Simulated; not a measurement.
# Band gap of SnS (rocksalt (001) film, 3 layers) from density functionals to GW

Aim: the gap of SnS (rocksalt (001) film, 3 layers) at several levels of theory on one structure, with the time that each takes.

Main program and level: unnamed code; density functionals, hybrids and G0W0, plane waves, PAW.

**1. Starting point**

The cell holds 6 atoms: 3 Sn and 3 S. Its edges and angles: a = 4.101 Å, b = 4.101 Å, c = 34.200 Å, α = 90.0°, β = 90.0°, γ = 90.0°. It derives from SnS. Vacuum lies along c.

As a file:

```cif
data_structure
_symmetry_space_group_name_H-M 'P 1'
_symmetry_Int_Tables_number 1
_cell_length_a 4.1012
_cell_length_b 4.1012
_cell_length_c 34.2000
_cell_angle_alpha 90.000
_cell_angle_beta 90.000
_cell_angle_gamma 90.000
_cell_volume 575.24
loop_
_atom_site_label
_atom_site_type_symbol
_atom_site_fract_x
_atom_site_fract_y
_atom_site_fract_z
_atom_site_occupancy
Sn1 Sn 0.00000 0.00000 0.41929 1
S2 S 0.50000 0.50000 0.41934 1
Sn3 Sn 0.50000 0.50000 0.50000 1
S4 S 0.00000 0.00000 0.50000 1
Sn5 Sn 0.00000 0.00000 0.58071 1
S6 S 0.50000 0.50000 0.58066 1
```

The structure was relaxed with PBEsol (ions only). The runs that relaxed it are not among those shown. The Coulomb interaction is cut off across the vacuum.

The logs state that the PAW files were generated under PBE.

**2. PBEsol on the 6×6×1 mesh**

Levels along a band path and on the mesh show where this functional puts the band edges.

This step: DFT, PBEsol, plane waves, PAW; PAW set soft_1.

input.yaml

```yaml
crystal:
  lattice:
    - [4.1012193309, 0.0, 0.0]
    - [0.0, 4.1012193309, 0.0]
    - [0.0, 0.0, 34.2]
  atoms:
    - { symbol: Sn, position: [0.0, 0.0, 0.4192898877] }
    - { symbol: S, position: [0.5, 0.5, 0.4193366092] }
    - { symbol: Sn, position: [0.5, 0.5, 0.5] }
    - { symbol: S, position: [0.0, 0.0, 0.5] }
    - { symbol: Sn, position: [0.0, 0.0, 0.5807101123] }
    - { symbol: S, position: [0.5, 0.5, 0.5806633908] }
  periodic: [true, true, false]
kpoints:
  mp_grid: { grid: [6, 6, 1] }
  band_path:
    path: [[0, 0, 0], [0.5, 0, 0], [0.5, 0.5, 0], [0, 0.5, 0], [0, 0, 0]]
    npoints: 10
hamiltonian:
  xc: pbesol
  pseudopotentials: { kind: paw, paw: { folder: soft_1 }, xc_functional: pbe }
scf:
  occupations: { method: fermi_dirac, width: 0.02 }
  n_extra_bands: 6
output:
  eigenvalues: true
  write_density: true
  write_potential: true
  elf: true
  volumetric_format: npy
```

Run with:

```bash
dft run input.yaml --threads 8 --pin off --max-ram 17510MiB --backend cpu --events-out ev --progress --plain --runs-dir out
```

Numbers of over 12 decimals in the logs are rounded to 6 here.

Log:

```text
scf.n_extra_bands = 6 over 30 filled bands (N_el = 60.0): the run solves 36 bands
Engine: dft, aarch64-unknown-linux-gnu
Pseudopotentials: kind: paw
Pseudopotential: Sn, paw, valence charge 14, recommended cutoff 420 eV (normal), soft_1/Sn.paw
Pseudopotential: S, paw, valence charge 6, recommended cutoff 420 eV (normal), soft_1/S.paw
Functional definition: PBEsol
  exchange = pbesol_x
  correlation = pbesol_c
Crystal: 6 atoms, lattice volume = 575.244 Å³
Basis set: ecut = 420 eV, 11283 PW (Γ)
Bands: 36, of which v1, the nominal top of the filled ones, is band 30 counted from 1 (29 counted from 0)
Symmetry: 16 space group operations
Space group: P4/mmm (ITA 123), of the structure as read, at distance tolerance 8.3e-5 Å
k-points: 10 of 36
Non-local potential: Sn, projectors of the file, l = 0: 2, l = 1: 2, l = 2: 2, l = 3: 1
Non-local potential: S, projectors of the file, l = 0: 2, l = 1: 2, l = 2: 1
PAW form: soft (Blöchl's): semilocal exchange-correlation on the pseudo side does not see the compensation charge
PAW frozen core: Sn, regenerated for the run's functional, and the local potential with it (the file was generated under x = pbe(κ = 0.804, μ = 0.219515), c = pbe(β = 0.066725))
PAW frozen core: S, regenerated for the run's functional, and the local potential with it (the file was generated under x = pbe(κ = 0.804, μ = 0.219515), c = pbe(β = 0.066725))
PAW one-centre angular grid: Sn, 590 points (default); XC on 64 Gauss nodes
PAW one-centre angular grid: S, 110 points (default); XC on 64 Gauss nodes
Initial density: superposition of atomic densities (neutral atoms: chi_scale 0, normalization atom)
Initial wavefunctions: pseudopotential atomic-orbital guess
Functional: x = pbesol(κ = 0.804, μ = 0.123457), c = pbesol(β = 0.046)
SCF iter   1: F=—  HF=-20507.372953 eV  |F-HF|=—  |Δ(HF+E_count)|=         —  Δρ=1.65e-2  dr2=3.86e0  ethr=3.10e-3  ⟨swp⟩=18.7  Hψ=2611  notcnv=0
preconditioner: auto → Resta (q_TF=auto, 1.872 Å⁻¹)  ε∞=1.6  [insulator: Δε(μ)=0.523 eV  Ē_g=15.823 eV  σ=0.020 eV  W_gap=1.00  n_scr=64 (ndim 8)  ℏωp=12.0 eV  f_vac=0.703  D(μ)=0.00/eV (n_scr^D=0)  ε∞_Penn≈1.6  vacuum switching on, ρ_ref=1.8e-2 e/Å³]
SCF iter   2: F=—  HF=-20506.310520 eV  |F-HF|=—  |Δ(HF+E_count)|=    1.06e0  Δρ=7.02e-3  dr2=2.70e-1  ethr=3.10e-3  ⟨swp⟩=4.2  Hψ=775  notcnv=0  defer=13
SCF iter   3: F=—  HF=-20506.262594 eV  |F-HF|=—  |Δ(HF+E_count)|=   4.79e-2  Δρ=2.95e-3  dr2=4.99e-2  ethr=4.50e-4  ⟨swp⟩=3.5  Hψ=676  notcnv=0  defer=13
SCF iter   4: F=—  HF=-20506.266807 eV  |F-HF|=—  |Δ(HF+E_count)|=   4.21e-3  Δρ=1.05e-3  dr2=4.88e-2  ethr=8.32e-5  ⟨swp⟩=4.6  Hψ=728  notcnv=0  defer=13
SCF iter   5: F=—  HF=-20506.259430 eV  |F-HF|=—  |Δ(HF+E_count)|=   7.38e-3  Δρ=3.43e-4  dr2=8.43e-4  ethr=8.14e-5  ⟨swp⟩=3.8  Hψ=579  notcnv=0  defer=13
SCF iter   6: F=—  HF=-20506.259632 eV  |F-HF|=—  |Δ(HF+E_count)|=   2.02e-4  Δρ=2.44e-4  dr2=2.34e-4  ethr=1.40e-6  ⟨swp⟩=3.1  Hψ=803  notcnv=0  defer=13
SCF iter   7: F=—  HF=-20506.259666 eV  |F-HF|=—  |Δ(HF+E_count)|=   3.34e-5  Δρ=1.34e-4  dr2=1.20e-4  ethr=3.90e-7  ⟨swp⟩=3.0  Hψ=778  notcnv=0  defer=13
SCF iter   8: F=—  HF=-20506.259625 eV  |F-HF|=—  |Δ(HF+E_count)|=   4.12e-5  Δρ=4.58e-5  dr2=1.41e-5  ethr=2.01e-7  ⟨swp⟩=2.3  Hψ=635  notcnv=0  defer=13
SCF iter   9: F=—  HF=-20506.259735 eV  |F-HF|=—  |Δ(HF+E_count)|=   1.10e-4  Δρ=7.83e-6  dr2=5.44e-7  ethr=2.35e-8  ⟨swp⟩=2.8  Hψ=748  notcnv=0  defer=13
SCF iter  10: F=-20506.259735 eV  HF=-20506.259735 eV  |F-HF|=1.33e-8  |Δ(HF+E_count)|=   4.08e-8  Δρ=2.46e-6  dr2=3.16e-8  ethr=1.67e-10  ⟨swp⟩=18.4  Hψ=1721  notcnv=0
SCF 1 converged in 10 iterations: F = -20506.259735 eV  dr2 = 3.16e-8
[...]
NSCF: frozen V_eff on 41 k-points
WARN: The output density's exchange-correlation potential varies sharply where the density is thin. Do not read a vacuum level from v_tot or v_xc, or from such a field of the output density. On a cell that repeats whose density bears no net charge and no dipole along the vacuum's axis use v_es (v_loc + v_h of the components); under efield.dipole_correction with no amplitude use v_es + v_field, which holds any externa [...]
SCF converged after 10 iterations
Free energy (F): -20506.259735 eV
Harris-Foulkes:  -20506.259735 eV  (|F-HF|=1.33e-8)
Internal energy: -20506.259708 eV  (E = F + TS)
E sigma→0 (E₀):  -20506.259722 eV
Entropy (-TS):   -0.000026 eV (-0.004 meV/atom)
Fermi energy:    -3.961539 eV
--- Per-component energies (eV) ---
  E_band       = -1070.533543
  E_kinetic    = 811.186274
  E_local      = -117850.412506  (includes V_loc(G=0)·N_el)
  E_nonlocal   = 545.647709
  E_hartree    = 58449.970727
  E_xc         = -636.305516
  E_vxc        = -485.814429  (∫ρ·V_xc dr)
  E_paw        = -14659.085067  (= ΣΔE_a)
  E_vpaw       = -991.068118  (= ΣTr[D̂ρ^β])
  E_aug_tail   = 0.000866  (compensation charges beyond the density's cutoff)
  E_ewald      = 52831.697438
  E_core_change = 1.040367  (= ΣΔE_core)
  E_smearing   = -0.000026  (= −TS)
  E_closure    = 0.000000  (closes the sum)
  Σ components = -20506.259735   (vs F -20506.259735, Δ=0.00e0)
--- Band table (eV; the first three rows and the last of 10) ---
  k-point 0: bands = [... 26 lower, -6.8348, -6.8348, -6.2147, -5.9521, -2.2126, -2.0984, -1.1924 (-1.1924°), -0.2027 (-0.2250°), ... 2 higher]
  k-point 1: bands = [... 26 lower, -6.6907, -6.3207, -5.9035, -5.7241, -2.5739, -2.0168, -0.9920, -0.9813, ... 2 higher]
  k-point 2: bands = [... 26 lower, -6.4228, -5.4844, -5.2677, -4.5995, -3.4840, -2.5534, -2.4722, -2.1860, ... 2 higher]
  k-point 9: bands = [... 26 lower, -8.3216, -7.3541, -7.1408, -5.1956, -2.6607, -0.6562, -0.6562, -0.4484, ... 2 higher]
  ° read free of the cell's end (the report's vacuum.weakly_bound_levels)
```

Run time: 6 s. Hardware: 8 threads of Arm Neoverse V1, shared host; peak memory 1.3 GiB; 44 s of CPU time.

In the SCF lines HF is the Harris–Foulkes energy and dr2 the Hartree energy of the density residual, in eV; the loop may stop once dr2 is under the threshold and the program's other checks hold. Hψ counts applications of the Hamiltonian.

This step gave:

```yaml
filled_bands: 30
gap: 0.2725 eV
valence_top_at: k = (0.450, 0.000, 0.000)
conduction_bottom_at: X
least_direct_gap: 0.2894 eV
cell_height: 34.2 Å
thickness_between_outer_atoms: 5.521 Å
ionisation_potential_top_face: 4.089 eV
electron_affinity_top_face: 3.817 eV
```

Over mesh and path the gap is 0.273 eV, from k = (0.450, 0.000, 0.000) to k = (0.500, 0.000, 0.000). The least direct gap found is 0.289 eV, at k = (0.500, 0.000, 0.000). The program's warnings for this run: xc potential rough in thin density.

**3. PBEsol+SOC on the 6×6×1 mesh**

This run has two-component orbitals with spin-orbit coupling.

This step: DFT, PBEsol with spin-orbit coupling, plane waves, PAW; PAW set soft_1.

input.yaml: that of step 2 with these lines changed.

```diff
@@ -16,15 +16,19 @@
   band_path:
-    path: [[0, 0, 0], [0.5, 0, 0], [0.5, 0.5, 0], [0, 0.5, 0], [0, 0, 0]]
-    npoints: 10
+    path:
+      - [0.0, 0.0, 0.0]
+      - [0.5, 0.0, 0.0]
+      - [0.5, 0.5, 0.0]
+      - [0.0, 0.5, 0.0]
+      - [0.45, 0.0, 0.0]
+    npoints: 1
 hamiltonian:
   xc: pbesol
-  pseudopotentials: { kind: paw, paw: { folder: soft_1 }, xc_functional: pbe }
+  pseudopotentials: { kind: paw_fr, paw: { folder: soft_1 }, xc_functional: pbe }
 scf:
   occupations: { method: fermi_dirac, width: 0.02 }
-  n_extra_bands: 6
+  n_extra_bands: 12
+magnetization:
+  noncollinear: true
+  spin_orbit: true
 output:
   eigenvalues: true
-  write_density: true
-  write_potential: true
-  elf: true
-  volumetric_format: npy
```

Log:

```text
[...]
non-collinear run that drives no moment, with spin-orbit: no starting moment large enough to seed its density (crystal.atoms[].spin), no starting occupations that ask for one, no magnetisation constraint and no magnetic field, so the semilocal B_xc is pinned to zero
Crystal: 6 atoms, lattice volume = 575.244 Å³
Basis set: ecut = 420 eV, 11283 PW (Γ)
Bands: 72, of which v1, the nominal top of the filled ones, is band 60 counted from 1 (59 counted from 0)
Symmetry: 16 space group operations + 16 with time reversal
[...]
k-points: 10 of 36
Projection manifold: j_resolved (fully-relativistic pseudo-atomic orbitals)
[...]
SCF iter   1: F=—  HF=-20513.602017 eV  |F-HF|=—  |Δ(HF+E_count)|=         —  Δρ=1.64e-2  dr2=3.83e0  dr2_m=0.00e0 (ungated)  ethr=3.10e-3  |M|=0.00e0 ∫|m|=0.00e0 μB  |m|>n=0.0e0 m-floor=0.0e0 τ_xc=0.0e0  β_m=0.30  ⟨swp⟩=14.7  Hψ=2633  notcnv=0  defer=2
[...]
site 3: m = (+0.0000, +0.0000, +0.0000) μB, |m| = 0.0000 μB  (R = 1.14 Å)
  site 4: m = (+0.0000, +0.0000, +0.0000) μB, |m| = 0.0000 μB  (R = 1.14 Å)
  site 5: m = (+0.0000, +0.0000, +0.0000) μB, |m| = 0.0000 μB  (R = 1.14 Å)
Free energy (F): -20512.512027 eV
[...]
Internal energy: -20512.511726 eV  (E = F + TS)
E sigma→0 (E₀):  -20512.511877 eV
Entropy (-TS):   -0.000301 eV (-0.050 meV/atom)
Fermi energy:    -4.019849 eV
[...]
--- Band table (eV; the first three rows and the last of 10) ---
  k-point 0: bands = [... 56 lower, -6.2201, -6.2201, -5.9535, -5.9535, -2.2333, -2.2333, -2.1268, -2.1268, ... 8 higher]
  k-point 1: bands = [... 56 lower, -5.9140, -5.9140, -5.7212, -5.7212, -2.6019, -2.6019, -2.0597, -2.0597, ... 8 higher]
  k-point 2: bands = [... 56 lower, -5.2770, -5.2770, -4.6041, -4.6041, -3.5237, -3.5237, -2.6329, -2.6329, ... 8 higher]
  k-point 9: bands = [... 56 lower, -7.1397, -7.1397, -5.2015, -5.2015, -2.6824, -2.6824, -0.6567, -0.6567, ... 8 higher]
  ° read free of the cell's end (the report's vacuum.weakly_bound_levels)
[key lines of the parts left out:]
SCF converged after 10 iterations
Magnetization: |M| = 0.0000 μB,  M = (+0.0000, +0.0000, +0.0000) μB
```

Wall time 26 s (8 threads); peak memory 4 GiB; 3.3 min of CPU time.

This step gave:

```yaml
gap: 0.1744 eV
valence_top_at: X
conduction_bottom_at: X
least_direct_gap: 0.1744 eV
cell_height: 34.2 Å
thickness_between_outer_atoms: 5.521 Å
ionisation_potential_top_face: 4.107 eV
electron_affinity_top_face: 3.933 eV
```

Over mesh and listed points the gap is 0.174 eV, direct, at k = (0.500, 0.000, 0.000). PBEsol+SOC against PBEsol: 0.174 − 0.273 = −0.099 eV. Mesh, set of files and cutoff are the same, but the valence top lies at another k point, so this need not be the shift of one pair of states. The spin-orbit run sees mesh and listed points alone, so its gap is an upper bound: the coupling can move an edge off these points, and the change over the zone, its sign included where it is small, is not known.

**4. HSE06 on the 4×4×1 mesh**

HSE06 mixes in a quarter of exact exchange at short range.

This step: DFT, HSE06, plane waves, PAW; PAW set soft_1.

input.yaml: that of step 3 with these lines changed.

```diff
@@ -14,3 +14,3 @@
 kpoints:
-  mp_grid: { grid: [6, 6, 1] }
+  mp_grid: { grid: [4, 4, 1] }
   band_path:
@@ -24,11 +24,12 @@
 hamiltonian:
-  xc: pbesol
-  pseudopotentials: { kind: paw_fr, paw: { folder: soft_1 }, xc_functional: pbe }
+  xc: hse06
+  pseudopotentials: { kind: paw, paw: { folder: soft_1 } }
 scf:
-  occupations: { method: fermi_dirac, width: 0.02 }
-  n_extra_bands: 12
-magnetization:
-  noncollinear: true
-  spin_orbit: true
+  occupations: { method: fixed }
+  n_extra_bands: 6
 output:
   eigenvalues: true
+  write_density: true
+  write_potential: true
+  elf: true
+  volumetric_format: npy
```

Log:

```text
[...]
davidson cushion auto → on  (no smearing: the cushion is to keep the highest requested band from converging to the state above it; pin scf.eigensolver.cushion to override)
Crystal: 6 atoms, lattice volume = 575.244 Å³
Basis set: ecut = 420 eV, 11283 PW (Γ)
Bands: 36, of which v1, the nominal top of the filled ones, is band 30 counted from 1 (29 counted from 0)
Symmetry: 16 space group operations
[...]
k-points: 6 of 16
[...]
k-point 0: bands = [... 26 lower, -7.4282, -7.4282, -6.6002, -6.4037, -1.8666, -1.7915, -0.7799, -0.1353, ... 2 higher]
  k-point 1: bands = [... 26 lower, -7.1204, -6.2656, -5.9424, -5.4043, -2.6700, -1.5359, -1.3321, -1.2842, ... 2 higher]
  k-point 2: bands = [... 26 lower, -6.8534, -4.9591, -4.4575, -4.1686, -3.4889, -3.3575, -2.7674, -2.7348, ... 2 higher]
  k-point 5: bands = [... 26 lower, -9.0324, -8.0128, -7.6406, -5.5743, -2.2730, -0.1999, -0.1999, 0.0949, ... 2 higher]
  the weakly bound empty levels are not read free of the cell's end (exact_exchange)
[key lines of the parts left out:]
Free energy (F): -20794.504032 eV
Fermi energy:    -4.168554 eV
```

Run time: 74 s. Hardware: 8 threads; peak memory 8.1 GiB; 8.6 min of CPU time.

Numbers from this step:

- gap: 0.6660 eV
- valence top at: k = (0.450, 0.000, 0.000)
- conduction bottom at: X
- least direct gap: 0.6796 eV
- ionisation potential (top face): 4.155 eV
- electron affinity (top face): 3.489 eV
- exact-exchange fraction: 0.25

Over mesh and listed points the gap is 0.666 eV, from k = (0.450, 0.000, 0.000) to k = (0.500, 0.000, 0.000). The least direct gap found is 0.680 eV, at k = (0.500, 0.000, 0.000). On the 4×4×1 mesh alone the same run gives 0.680 eV, so that mesh misses an edge of HSE06: 0.680 − 0.666 = +0.014 eV. HSE06 against PBEsol: 0.666 − 0.273 = +0.393 eV. The runs also differ in mesh (6×6×1 and 4×4×1) and occupations, so how much of this comes from the functional alone is not known. The program's warnings for this run: xc potential rough in thin density.

**5. G0W0@PBEsol, 4×4×1 mesh, 461 empty bands, screening to 50 eV, PAW set soft_1 files**

G0W0 replaces the xc potential by a self-energy built once from the orbitals of the start. Levels are corrected in the window of bands that the input names, at points of the mesh.

This step: G0W0 on PBEsol, plane waves, PAW; PAW set soft_1.

input.yaml

```yaml
crystal:
  lattice:
    - [4.1012193309, 0.0, 0.0]
    - [0.0, 4.1012193309, 0.0]
    - [0.0, 0.0, 34.2]
  atoms:
    - { symbol: Sn, position: [0.0, 0.0, 0.4192898877] }
    - { symbol: S, position: [0.5, 0.5, 0.4193366092] }
    - { symbol: Sn, position: [0.5, 0.5, 0.5] }
    - { symbol: S, position: [0.0, 0.0, 0.5] }
    - { symbol: Sn, position: [0.0, 0.0, 0.5807101123] }
    - { symbol: S, position: [0.5, 0.5, 0.5806633908] }
  periodic: [true, true, false]
kpoints:
  mp_grid: { grid: [4, 4, 1] }
hamiltonian:
  xc: pbesol
  pseudopotentials: { kind: paw, paw: { folder: soft_1 }, xc_functional: pbe }
scf:
  occupations: { method: fixed }
  convergence: { dr2_threshold: 1.0e-10 }
gw:
  n_empty_bands: 461
  ecut_chi: 50.0
  qp_bands: [v2, c2]
  qp_kpoints: band_edges
  screening: { model: contour_deformation }
```

Log:

```text
[...]
Crystal: 6 atoms, lattice volume = 575.244 Å³
Basis set: ecut = 420 eV, 11283 PW (Γ)
Bands: 36, of which v1, the nominal top of the filled ones, is band 30 counted from 1 (29 counted from 0)
Symmetry: 16 space group operations
[...]
k-points: 6 of 16
[...]
2    31     -3.8132    -8.0870    -3.3028   -11.6161  0.6599    -3.5778    -3.5869  root
     2    32     -3.6694    -9.1036    -3.1883   -12.5591  0.6579    -3.3880    -3.4022  root
     3    29     -5.2113   -15.8608     1.3920   -14.5953  0.6282    -5.0870    -5.0849  root
     3    30     -4.8826   -15.8597     1.2204   -14.8139  0.6446    -4.7116    -4.7079  root
     3    31     -2.9927    -8.7892    -3.4006   -12.4500  0.6478    -2.7185    -2.7325  root
     3    32     -2.8008    -8.5184    -3.4845   -12.2897  0.6459    -2.5007    -2.5141  root
[key lines of the parts left out:]
SCF converged after 12 iterations
Free energy (F): -20506.239830 eV
Fermi energy:    -4.095605 eV
```

It took 79 s on 8 threads; peak memory 5.9 GiB; 9.9 min of CPU time.

This step gave:

- bands summed: 491
- plane waves in the screening matrix: 491
- G0W0 gap over the corrected points: 0.2567 eV
- k of the valence top: 0, -0.5, 0
- k of the conduction bottom: 0, -0.5, 0
- starting gap on the mesh: 0.2824 eV
- Z at the valence top: 0.6534
- Z at the conduction bottom: 0.6599
- least direct G0W0 gap over the corrected points: 0.2567 eV

Over 3 of 6 irreducible mesh points the G0W0 gap is 0.257 eV, direct, at k = (0.000, -0.500, 0.000). The PBEsol gap of this run on the mesh is 0.282 eV. The two states that bound the G0W0 gap lie that far apart at the start, so the correction of the gap is 0.257 − 0.282 = −0.025 eV.

[end of part 1 of 2]

[Paths, hosts, dates, memory and timing lines, banners, echoed tables and standing remarks are left out of the program output.]

[Logs are printed without paths, hosts, clocks, repeated set-up lines and the standing remarks that a program may print on its own settings, such as how far it seeks lower states.]

[Runs of the session that timed out or met a known fault of the program may be left out.]

[Cells called generated may have been cut or substituted from an entry of the Crystallography Open Database or the Materials Project.]

[Hosts, paths, dates, database ids (printed as entryN), source tags and the programs' standing remarks are cut or masked in the printed files.]
